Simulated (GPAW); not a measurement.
**Work function of B/Ir(100) at several levels**

The cell holds 5 atoms: 4 Ir and 1 B. Its edges and angles: a = 2.715 Å, b = 2.715 Å, c = 20.933 Å, α = 90.0°, β = 90.0°, γ = 90.0°. Vacuum lies along c.

* method: GPAW, PAW setups; slab in vacuum (and 2 further levels or steps)
* program: GPAW 26.7.0
* settings of one run: mode pw, cutoff 500 eV, PBE, k mesh (12, 12), fermi-dirac smearing, smearing width 0.1 eV, nbands 200, dipole on, probe 4.8 Å
* cost: 9 runs, 89 min in all on 1 thread of Arm Neoverse V1, shared host (the runs of this entry)
* notes: The in-plane lattice was kept as typed, which isn’t the functional’s own and leaves some strain; spin-orbit coupling and temperature are left out.
* work function, upper and lower face: 3.961 and 5.443 eV
* dipole along the normal: 0.0604 e Å

With plane waves and PBE the work function is 3.96 eV on the upper face and 5.44 eV on the lower. The two faces differ by 1.5 eV, the step that the slab's dipole makes (e p/(ε0 A) gives 1.5 eV), so the dipole layer is needed.

[Hosts, paths, dates, database ids (printed as entryN), source tags and the programs' standing remarks are cut or masked in the printed files.]
